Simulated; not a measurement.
# 4-layer F-CC-F chair (AA) in a perpendicular field

Wanted: the out-of-plane response of the 4-layer F-CC-F chair (AA). A positive field points along +c.

Method: plane-wave DFT, PBE-D3(BJ), built-in PAW (set soft_1); PAW set soft_1.

**1. The starting structure**

The cell holds 16 atoms: 8 F and 8 C. Cell: a = 2.508 Å, b = 2.508 Å, c = 72.567 Å, α = 90.0°, β = 90.0°, γ = 120.0°. Regions: layer 1: F-CC-F chair, 4 atoms (2 F and 2 C); layer 2: F-CC-F chair, 4 atoms (2 F and 2 C); layer 3: F-CC-F chair, 4 atoms (2 F and 2 C); layer 4: F-CC-F chair, 4 atoms (2 F and 2 C). Vacuum lies along c.

**2. Relaxation**

The starting cell is a guess, so the in-plane lattice and the atoms are relaxed first, with the slab cut off from its images along the normal.

Input file input.yaml:

```yaml
crystal:
  lattice:
    - [2.508, 0.0, 0.0]
    - [-1.254, 2.1719917127, 0.0]
    - [0.0, 0.0, 72.5666666684]
  atoms:
    - { symbol: F, position: [0.6666666667, 0.3333333333, 0.3569131833] }
    - { symbol: C, position: [0.6666666667, 0.3333333333, 0.3752411576] }
    - { symbol: C, position: [0.3333333333, 0.6666666667, 0.382223243] }
    - { symbol: F, position: [0.3333333333, 0.6666666667, 0.4005512173] }
    - { symbol: F, position: [0.6666666667, 0.3333333333, 0.4377583831] }
    - { symbol: C, position: [0.6666666667, 0.3333333333, 0.4560863574] }
    - { symbol: C, position: [0.3333333333, 0.6666666667, 0.4630684428] }
    - { symbol: F, position: [0.3333333333, 0.6666666667, 0.4813964171] }
    - { symbol: F, position: [0.6666666667, 0.3333333333, 0.5186035829] }
    - { symbol: C, position: [0.6666666667, 0.3333333333, 0.5369315572] }
    - { symbol: C, position: [0.3333333333, 0.6666666667, 0.5439136426] }
    - { symbol: F, position: [0.3333333333, 0.6666666667, 0.5622416169] }
    - { symbol: F, position: [0.6666666667, 0.3333333333, 0.5994487827] }
    - { symbol: C, position: [0.6666666667, 0.3333333333, 0.617776757] }
    - { symbol: C, position: [0.3333333333, 0.6666666667, 0.6247588424] }
    - { symbol: F, position: [0.3333333333, 0.6666666667, 0.6430868167] }
  periodic: [true, true, false]
kpoints:
  mp_grid: { grid: [18, 18, 1] }
hamiltonian:
  xc: pbe
  dispersion: d3bj
  pseudopotentials: { kind: paw, paw: { folder: soft_1 } }
scf:
  occupations: { method: fermi_dirac, width: 0.05 }
  convergence: { dr2_threshold: 1.0e-09 }
relax:
  f_tol: 0.004
  max_steps: 90
  cell: {}
output:
  write_potential: true
  write_density: true
  volumetric_format: npy
```

Command:

```bash
dft run input.yaml --threads 4 --pin off --max-ram 8192MiB --backend cpu --events-out ev --progress --plain --runs-dir out
```

Planned after this: atoms held, field 0; single point, field 0.1 V/Å; atoms held, field -0.1 V/Å; single point, field 0.2 V/Å; single point, field 0.3 V/Å; response, atoms held. Settings of the main run: cutoff 420 eV, 24×24×1 k-mesh, Fermi-Dirac occupations, smearing width 0.02585 eV, 4 layers, stack 4-layer F-CC-F chair (AA), PAW set soft 1.

**Question.** What will these runs give for the gap without field?

The induced dipole equals that of a perfect conductor 13.78 Å thick, while the outer atoms lie 21.04 Å apart; an out-of-plane ε follows only once a thickness t is chosen, by 1 − 1/ε = 13.78 Å / t. The gap goes from 3.02 eV to 0.95 eV at 0.3 V/Å. In a field the lowest empty level of a wide-gap layer can be a state in the vacuum, whose place depends on the cell. With the field reversed the gap is 2.41 eV at -0.1 V/Å.

| Item | Value |
| --- | --- |
| gap without field | 3.02 eV |
| ionisation energy, upper face | 7.70 eV |
| electron affinity, upper face | 4.69 eV |
| equivalent conductor thickness, atoms held | 13.8 Å |

Semilocal functionals give gaps that are too small, and excitons are not included.

Measured cost of this study's runs, whether or not they are used above (PBE-D3(BJ), CF, 16 atoms, cutoff 420 eV), all on 4 threads of Intel Xeon Platinum 8375C at 2.90GHz (Ice Lake), shared host:

| run | k-mesh | runs | wall time |
| --- | --- | --- | --- |
| cell relaxation | 18×18×1 | 1 | 3.7 min |
| SCF, bands and DOS | 24×24×1 | 1 | 34 s |
| SCF and bands | 24×24×1 | 4 | 27 to 36 s each |

[Logs are printed without paths, hosts, clocks, repeated set-up lines and the standing remarks that a program may print on its own settings, such as how far it seeks lower states.]

[Hosts, paths, dates, database ids (printed as entryN), source tags and the programs' standing remarks are cut or masked in the printed files.]

[Maps of the electrostatic potential energy from the program leave out the sawtooth potential of an applied field or a dipole correction, so their vacuum need not be flat; planar profiles and work functions include it.]
